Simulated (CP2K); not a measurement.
# Inner-shell spectrum of 2-formylpyridine

Wanted: line positions and strengths at the C K edge of 2-formylpyridine.

Calculated with CP2K 2026.2; linear-response TDDFT with core-valence separation, all-electron GAPW.

**1. The starting structure**

Bond lengths: O1–C2 1.226 Å, C2–C3 1.478 Å, C3–C4 1.389 Å, C4–C5 1.391 Å, C5–C6 1.392 Å, C6–C7 1.387 Å, C3–N8 1.356 Å, C7–N8 1.351 Å, C2–H9 1.103 Å, C4–H10 1.085 Å, C5–H11 1.087 Å, C6–H12 1.085 Å, C7–H13 1.087 Å. Angles: O1–C2–C3 122.8°, O1–C2–H9 121.8°, C3–C2–H9 115.4°, C2–C3–C4 120.5°, C2–C3–N8 115.3°, C4–C3–N8 124.2°, C3–C4–C5 118.0°, C3–C4–H10 120.9°, C5–C4–H10 121.1°, C4–C5–C6 119.3°, C4–C5–H11 120.3°, C6–C5–H11 120.4°, C5–C6–C7 118.5°, C5–C6–H12 120.9°.

**2. Geometry**

The start structure is a rough guess, built from the bonding pattern.

run.inp

```
&GLOBAL
  PROJECT mol
  RUN_TYPE GEO_OPT
  PRINT_LEVEL LOW
  PREFERRED_DIAG_LIBRARY SCALAPACK
&END GLOBAL
&MOTION
  &GEO_OPT
    OPTIMIZER BFGS
    MAX_ITER 60
    MAX_FORCE 6.0E-4
    MAX_DR 6.0E-3
    RMS_DR 3.0E-3
  &END GEO_OPT
&END MOTION
&FORCE_EVAL
  &DFT
    BASIS_SET_FILE_NAME BASIS_MOLOPT_UZH
    POTENTIAL_FILE_NAME POTENTIAL_UZH
    CHARGE 0
    &MGRID
      CUTOFF 320
      REL_CUTOFF 40
    &END MGRID
    &SCF
      EPS_SCF 1.0E-6
      MAX_SCF 60
    &END SCF
    &XC
      &XC_FUNCTIONAL PBE
      &END XC_FUNCTIONAL
    &END XC
  &END DFT
  &SUBSYS
    &CELL
      ABC 13 13 13
      PERIODIC XYZ
    &END CELL
    &TOPOLOGY
      &CENTER_COORDINATES
      &END CENTER_COORDINATES
    &END TOPOLOGY
    &COORD
      O     3.016700    0.351600   -0.877000
      C     2.253700   -0.527800   -0.493000
      C     0.835100   -0.270500   -0.167300
      C     0.305400    1.007600   -0.288300
      C    -1.036000    1.190600    0.032100
      C    -1.789800    0.100300    0.456900
      C    -1.170600   -1.137700    0.545800
      N     0.128200   -1.352800    0.243400
      H     2.586800   -1.571400   -0.367700
      H     0.920300    1.837100   -0.622500
      H    -1.489200    2.175000   -0.049000
      H    -2.838000    0.212900    0.713500
      H    -1.722700   -2.014900    0.873100
    &END COORD
    &KIND O
      BASIS_SET TZV2P-MOLOPT-PBE-GTH-q6
      POTENTIAL GTH-PBE-q6
    &END KIND
    &KIND C
      BASIS_SET TZV2P-MOLOPT-PBE-GTH-q4
      POTENTIAL GTH-PBE-q4
    &END KIND
    &KIND N
      BASIS_SET TZV2P-MOLOPT-PBE-GTH-q5
      POTENTIAL GTH-PBE-q5
    &END KIND
    &KIND H
      BASIS_SET TZV2P-MOLOPT-PBE-GTH-q1
      POTENTIAL GTH-PBE-q1
    &END KIND
  &END SUBSYS
&END FORCE_EVAL
```

Run with:

```
> OMP_NUM_THREADS=2 cp2k.psmp -i run.inp -o run.out
```

Numbers of over 12 decimals in the logs are rounded to 6 here.

The log of the run:

```text
 [... set-up and first SCF ...]
    19 DIIS/Diag.  0.10E-05    1.5     0.00000068       -63.0400682997 -3.50E-12
  *** SCF run converged in    19 steps ***
  Electronic density on regular grids:        -40.0000000034       -0.0000000034
  Core density on regular grids:               39.9999999973       -0.0000000027
  Total charge density on r-space grids:       -0.0000000061
  Total charge density g-space grids:          -0.0000000061
  Overlap energy of the core charge distribution:               3.11007e-06
[...]
Total charge density on r-space grids:        0.0000000561
  Total charge density g-space grids:           0.0000000561
  Overlap energy of the core charge distribution:               2.72848e-06
  Self energy of the core charge distribution:               -153.410995
  Core Hamiltonian energy:                                     46.460966
  Hartree energy:                                              62.077688
  Exchange-correlation energy:                                -18.169061
  Total energy:                                               -63.041399
 ENERGY| Total FORCE_EVAL ( QS ) energy [hartree]            -63.041399
```

Run time: 6.7 min. Hardware: 2 threads of Arm Neoverse V1, shared host; peak memory 1.2 GiB; 11 min of CPU time.

The optimisation converged. Bond lengths (Å): O1–C2 1.225, C2–C3 1.492, C3–C4 1.401, C3–N8 1.351, C4–C5 1.393, C5–C6 1.397, C6–C7 1.401, C7–N8 1.341, C–H 1.090 to 1.115.

**3. C K edge, PBEh(45%), aug-cc-pVDZ**

One atom of each bonding pattern is excited: C2 (bonded to C, O and H), C3 (bonded to 2 C and N), C4 (bonded to 2 C and H), C5 (bonded to 2 C and H), C6 (bonded to 2 C and H) and C7 (bonded to C, N and H).

run.inp

```
&GLOBAL
  PROJECT mol
  RUN_TYPE ENERGY
  PRINT_LEVEL LOW
  PREFERRED_DIAG_LIBRARY SCALAPACK
&END GLOBAL
&FORCE_EVAL
  &DFT
    BASIS_SET_FILE_NAME EMSL_BASIS_SETS
    POTENTIAL_FILE_NAME POTENTIAL
    AUTO_BASIS RI_XAS MEDIUM
    CHARGE 0
    &MGRID
      CUTOFF 300
      REL_CUTOFF 50
      NGRIDS 5
    &END MGRID
    &QS
      METHOD GAPW
    &END QS
    &POISSON
      PERIODIC NONE
      PSOLVER WAVELET
    &END POISSON
    &SCF
      SCF_GUESS ATOMIC
      EPS_SCF 1.0E-07
      MAX_SCF 60
    &END SCF
    &XC
      &XC_FUNCTIONAL
        &HYB_GGA_XC_PBEH
          _BETA 0.45
        &END HYB_GGA_XC_PBEH
      &END XC_FUNCTIONAL
      &HF
        FRACTION 0.45
        &MEMORY
          MAX_MEMORY 4800
        &END MEMORY
      &END HF
    &END XC
    &XAS_TDP
      &DONOR_STATES
        DEFINE_EXCITED BY_INDEX
        ATOM_LIST 2 3 4 5 6 7
        STATE_TYPES 1s 1s 1s 1s 1s 1s
        N_SEARCH 8
        LOCALIZE
      &END DONOR_STATES
      TAMM_DANCOFF T
      N_EXCITED 30
      GRID C 150 200
      &KERNEL
        RI_REGION 3
        &XC_FUNCTIONAL
          &HYB_GGA_XC_PBEH
            _BETA 0.45
          &END HYB_GGA_XC_PBEH
        &END XC_FUNCTIONAL
        &EXACT_EXCHANGE
          FRACTION 0.45
        &END EXACT_EXCHANGE
      &END KERNEL
    &END XAS_TDP
    &LOCALIZE
    &END LOCALIZE
  &END DFT
  &SUBSYS
    &CELL
      ABC 14 14 14
      PERIODIC NONE
    &END CELL
    &TOPOLOGY
      &CENTER_COORDINATES
      &END CENTER_COORDINATES
    &END TOPOLOGY
    &COORD
      O     3.043900    0.380307   -0.900883
      C     2.275103   -0.486813   -0.502943
      C     0.842104   -0.246886   -0.162754
      C     0.272203    1.026823   -0.291527
      C    -1.074183    1.187355    0.027582
      C    -1.794778    0.070905    0.459519
      C    -1.135111   -1.160527    0.560063
      N     0.160433   -1.333687    0.260740
      H     2.595235   -1.546262   -0.365427
      H     0.895136    1.851402   -0.637376
      H    -1.555618    2.161203   -0.058635
      H    -2.850911    0.146722    0.716722
      H    -1.673512   -2.050539    0.894921
    &END COORD
    &KIND O
      BASIS_SET aug-cc-pVDZ
      POTENTIAL ALL
    &END KIND
    &KIND C
      BASIS_SET aug-cc-pVDZ
      POTENTIAL ALL
    &END KIND
    &KIND N
      BASIS_SET aug-cc-pVDZ
      POTENTIAL ALL
    &END KIND
    &KIND H
      BASIS_SET aug-cc-pVDZ
      POTENTIAL ALL
    &END KIND
  &END SUBSYS
&END FORCE_EVAL
```

The log of the run:

```text
[banner, memory and clock lines left out]
 [... set-up lines ...]
 [... banner ...]
 TOTAL NUMBERS AND MAXIMUM NUMBERS
  Total number of            - Atomic kinds:                                   4
                             - Atoms:                                         13
                             - Shell sets:                                    89
                             - Shells:                                        97
                             - Primitive Cartesian functions:                171
                             - Cartesian basis functions:                    245
                             - Spherical basis functions:                    229
  Maximum angular momentum of the orbital basis functions:                     2
 SCF PARAMETERS         Density guess:                                    ATOMIC
                        max_scf:                                              60
                        max_scf_history:                                       0
                        max_diis:                                              4
                        eps_scf:                                        1.00E-07
                        eps_scf_history:                                0.00E+00
                        eps_diis:                                       1.00E-01
                        eps_eigval:                                     1.00E-05
                        level_shift [a.u.]:                             0.000000
                        Mixing method:                           DIRECT_P_MIXING
                        No outer SCF
 Extrapolation method: initial_guess
 Number of electrons:                                                         56
 Number of occupied orbitals:                                                 28
 Number of molecular orbitals:                                                28
 Number of orbital functions:                                                229
 Number of independent orbital functions:                                    229
 SCF WAVEFUNCTION OPTIMIZATION
  Step     Update method      Time    Convergence         Total energy    Change
     1 P_Mix/Diag. 0.40E+00   30.0     2.44818677      -363.6099478265 -3.64E+02
     2 P_Mix/Diag. 0.40E+00    5.1     1.52038399      -362.3841377959  1.23E+00
     3 P_Mix/Diag. 0.40E+00    5.2     0.94124306      -361.8269481837  5.57E-01
     4 P_Mix/Diag. 0.40E+00    5.1     0.58012467      -361.5595897112  2.67E-01
     5 P_Mix/Diag. 0.40E+00    5.0     0.35581111      -361.4240618091  1.36E-01
     6 P_Mix/Diag. 0.40E+00    5.0     0.21738419      -361.3519960905  7.21E-02
     7 P_Mix/Diag. 0.40E+00    5.0     0.13224010      -361.3122073890  3.98E-02
     8 P_Mix/Diag. 0.40E+00    4.9     0.08007112      -361.2896282590  2.26E-02
     9 DIIS/Diag.  0.11E-02    5.0     0.05696186      -361.2765694772  1.31E-02
    10 DIIS/Diag.  0.26E-03    5.0     0.00013871      -361.2577417872  1.88E-02
    11 DIIS/Diag.  0.17E-03    5.0     0.00038871      -361.2577418276 -4.04E-08
    12 DIIS/Diag.  0.76E-04    5.0     0.00013730      -361.2577418883 -6.07E-08
    13 DIIS/Diag.  0.38E-04    4.9     0.00001483      -361.2577418962 -7.91E-09
    14 DIIS/Diag.  0.91E-05    5.0     0.00000690      -361.2577418969 -6.58E-10
    15 DIIS/Diag.  0.16E-05    5.0     0.00000331      -361.2577418969 -3.86E-11
    16 DIIS/Diag.  0.57E-06    5.0     0.00000094      -361.2577418969 -4.83E-12
    17 DIIS/Diag.  0.26E-06    5.0     0.00000043      -361.2577418969 -3.41E-13
    18 DIIS/Diag.  0.16E-06    5.0     0.00000018      -361.2577418969  5.68E-14
    19 DIIS/Diag.  0.21E-06    5.0     0.00000011      -361.2577418969  0.00E+00
    20 DIIS/Diag.  0.60E-07    4.9     0.00000005      -361.2577418969 -2.27E-13
  *** SCF run converged in    20 steps ***
  Electronic density on regular grids:        -41.1181213214       14.8818786786
  Core density on regular grids:               56.0000000000       -0.0000000000
  Hard and soft densities (Lebedev):         -302.0490542924     -287.1671750348
  Total Rho_soft + Rho1_hard - Rho1_soft      -56.0000005791
  Total charge density (r-space):              -0.0000005791
  Total Rho_soft + Rho0_soft (g-space):        -0.0000006638
  Overlap energy of the core charge distribution:               1.06759e-05
  Self energy of the core charge distribution:               -302.438546
  Core Hamiltonian energy:                                    -55.758543
  Hartree energy:                                             112.034329
  Exchange-correlation energy:                                -11.152671
  Hartree-Fock Exchange energy:                               -21.432787
  GAPW| Exc from hard and soft atomic rho1:                   -16.852818
  GAPW| local Eh = 1 center integrals:                        -65.656716
  Total energy:                                              -361.257742
  !===========================================================================!
  !                              XAS TDP                                      !
  !    Starting TDDFPT driven X-rays absorption spectroscopy calculations     !
  !===========================================================================!
  # Create and initialize the XAS_TDP environment
 LOCALIZE| The spread relative to a set of orbitals is computed
[...]
# Diagonalize localized MOs wrt the KS matrix in the subspace of each excited
    atom for better donor state identification.
  # Assign the relevant subset of the    8  lowest energy MOs to excited atoms
                    Associated    Associated        Distance to   MO spread (Ang^2)
  Spin  MO index    atom index     atom kind    MO center (Ang)   -w_i ln(|z_ij|^2)
     1         3             2             C          1.015E-04           2.755E-02
     1         4             3             C          5.848E-05           2.757E-02
     1         5             7             C          6.681E-05           2.757E-02
     1         6             5             C          6.803E-06           2.757E-02
     1         7             6             C          7.909E-06           2.757E-02
     1         8             4             C          1.989E-05           2.757E-02
  # Integrating the xc kernel on the atomic grids ...
      Excited atom, natoms in RI_REGION:
                 2                    7
                 3                   10
                 4                   10
                 5                    9
                 6                    9
                 7                    8
  # Computing the RI 3-center Coulomb integrals ...
  # Computing the RI 3-center Exchange integrals for batch    1(/   3) of 2 atoms of kind: C
  # Start of calculations for donor state of type 1s for atom   5 of kind C
    The following localized MO(s) have been associated with the donor state(s)
    based on the overlap with the components of a minimal STO basis:
                                             Spin   MO index     overlap(sum)
                                                1          6          0.97740
    The next best overlap for spin 1 is 0.00000 for MO with index    1
    Mulliken population analysis retricted to the associated MO(s) yields:
                                                  Spin  MO index     charge
                                                     1         6      0.976
    Calculations done:
    First singlet XAS excitation energy (eV):                281.169454
  # Start of calculations for donor state of type 1s for atom   7 of kind C
    The following localized MO(s) have been associated with the donor state(s)
    based on the overlap with the components of a minimal STO basis:
                                             Spin   MO index     overlap(sum)
                                                1          5          0.98545
    The next best overlap for spin 1 is 0.00000 for MO with index    1
    Mulliken population analysis retricted to the associated MO(s) yields:
                                                  Spin  MO index     charge
                                                     1         5      0.985
    Calculations done:
    First singlet XAS excitation energy (eV):                281.746492
  # Computing the RI 3-center Exchange integrals for batch    2(/   3) of 2 atoms of kind: C
  # Start of calculations for donor state of type 1s for atom   4 of kind C
    The following localized MO(s) have been associated with the donor state(s)
    based on the overlap with the components of a minimal STO basis:
                                             Spin   MO index     overlap(sum)
                                                1          8          0.97778
    The next best overlap for spin 1 is 0.00000 for MO with index    1
    Mulliken population analysis retricted to the associated MO(s) yields:
                                                  Spin  MO index     charge
                                                     1         8      0.976
    Calculations done:
    First singlet XAS excitation energy (eV):                280.907184
  # Start of calculations for donor state of type 1s for atom   6 of kind C
    The following localized MO(s) have been associated with the donor state(s)
    based on the overlap with the components of a minimal STO basis:
                                             Spin   MO index     overlap(sum)
                                                1          7          0.98003
    The next best overlap for spin 1 is 0.00000 for MO with index    1
    Mulliken population analysis retricted to the associated MO(s) yields:
                                                  Spin  MO index     charge
                                                     1         7      0.979
    Calculations done:
    First singlet XAS excitation energy (eV):                281.029486
  # Computing the RI 3-center Exchange integrals for batch    3(/   3) of 2 atoms of kind: C
  # Start of calculations for donor state of type 1s for atom   2 of kind C
    The following localized MO(s) have been associated with the donor state(s)
    based on the overlap with the components of a minimal STO basis:
                                             Spin   MO index     overlap(sum)
                                                1          3          0.99357
    The next best overlap for spin 1 is 0.00000 for MO with index    1
    Mulliken population analysis retricted to the associated MO(s) yields:
                                                  Spin  MO index     charge
                                                     1         3      0.994
    Calculations done:
    First singlet XAS excitation energy (eV):                281.290912
  # Start of calculations for donor state of type 1s for atom   3 of kind C
    The following localized MO(s) have been associated with the donor state(s)
    based on the overlap with the components of a minimal STO basis:
                                             Spin   MO index     overlap(sum)
                                                1          4          0.98273
    The next best overlap for spin 1 is 0.00000 for MO with index    1
    Mulliken population analysis retricted to the associated MO(s) yields:
                                                  Spin  MO index     charge
                                                     1         4      0.982
    Calculations done:
    First singlet XAS excitation energy (eV):                281.446823
  !===========================================================================!
  !     End of TDDFPT driven X-rays absorption spectroscopy calculations      !
  !===========================================================================!
 ENERGY| Total FORCE_EVAL ( QS ) energy [hartree]           -361.257742
```

It took 2.7 min on 2 threads; peak memory 2.9 GiB.

229 basis functions. The leading line of an atom is its first one with 35 % of the strongest within 2.5 eV of its lowest line over the strength cut. The first lines with a strength over 0.0015, states within 0.01 eV together:

```tsv
atom	energy (eV)	states	strength, one atom
C2 (bonded to C, O and H)	281.29	1	0.0609
	285.86	1	0.0029
	286.47	1	0.0083
	286.98	1	0.0143
	287.55	1	0.0021
	288.29	1	0.0029
	288.35	1	0.0044
C3 (bonded to 2 C and N)	281.45	1	0.0383
	284.82	1	0.0215
	287.28	1	0.0017
	288.20	1	0.0068
	288.22	1	0.0049
	288.45	1	0.0022
	288.71	1	0.0064
C4 (bonded to 2 C and H)	280.91	1	0.0496
	282.56	1	0.0020
	284.96	1	0.0077
	285.81	1	0.0049
	286.44	1	0.0034
	286.49	1	0.0037
	287.41	1	0.0056
C5 (bonded to 2 C and H)	281.17	1	0.0537
	284.83	1	0.0123
	285.96	1	0.0032
	286.02	1	0.0020
	286.22	1	0.0017
	286.57	1	0.0039
	287.61	1	0.0035
C6 (bonded to 2 C and H)	281.03	1	0.0485
	284.62	1	0.0126
	285.46	1	0.0091
	286.00	1	0.0029
	286.89	1	0.0015
	287.40	1	0.0041
	287.59	1	0.0040
C7 (bonded to C, N and H)	281.75	1	0.0558
	285.41	1	0.0119
	286.22	1	0.0040
	286.43	1	0.0034
	287.04	1	0.0040
	287.12	1	0.0019
	288.12	1	0.0047
```

On this uncorrected scale the thresholds (GW2X ionisation energy less its shift, from the run below) lie at C2 288.7, C3 287.6, C4 286.9, C5 287.1, C6 286.9 and C7 287.5 eV; lines above them are discretised continuum.

Broadened with Gaussians of full width 0.5 eV, alike atoms added (oscillator strength per eV; rows of zeros left out):

```tsv
E (eV)	sum	C2	C3	C4
280.25	0.001	0.000	0.000	0.001
280.50	0.020	0.000	0.000	0.015
280.75	0.129	0.005	0.000	0.071
281.00	0.301	0.045	0.008	0.084
281.25	0.337	0.112	0.047	0.025
281.50	0.234	0.070	0.069	0.002
281.75	0.145	0.011	0.026	0.000
282.00	0.054	0.000	0.002	0.000
282.25	0.008	0.000	0.000	0.001
282.50	0.004	0.000	0.000	0.004
282.75	0.004	0.000	0.000	0.003
283.00	0.003	0.000	0.000	0.000
283.25	0.001	0.000	0.000	0.000
283.50	0.001	0.000	0.001	0.000
283.75	0.001	0.000	0.001	0.000
284.00	0.001	0.000	0.001	0.000
284.25	0.007	0.000	0.001	0.000
284.50	0.041	0.000	0.013	0.001
284.75	0.088	0.000	0.038	0.009
285.00	0.070	0.000	0.029	0.014
285.25	0.043	0.000	0.005	0.006
285.50	0.045	0.001	0.000	0.004
285.75	0.038	0.005	0.000	0.010
286.00	0.040	0.006	0.000	0.008
286.25	0.048	0.010	0.001	0.010
286.50	0.059	0.018	0.002	0.014
286.75	0.053	0.022	0.003	0.007
287.00	0.054	0.027	0.003	0.003
287.25	0.050	0.013	0.006	0.010
287.50	0.056	0.005	0.006	0.019
287.75	0.055	0.004	0.004	0.023
288.00	0.063	0.007	0.014	0.020
288.25	0.081	0.014	0.026	0.016
288.50	0.071	0.012	0.022	0.013
288.75	0.069	0.006	0.022	0.007
289.00	0.082	0.004	0.020	0.006
289.25	0.083	0.011	0.020	0.007
289.50	0.078	0.016	0.014	0.013
289.75	0.085	0.013	0.007	0.016
290.00	0.100	0.008	0.018	0.018
290.25	0.124	0.009	0.045	0.014
```

[end of part 1 of 2]

[Banner, clock and machine lines of the logs are left out without a mark of their own.]

[Logs are printed without paths, hosts, clocks, repeated set-up lines and the standing remarks that a program may print on its own settings, such as how far it seeks lower states.]

[Hosts, paths, dates, database ids (printed as entryN), source tags and the programs' standing remarks are cut or masked in the printed files.]
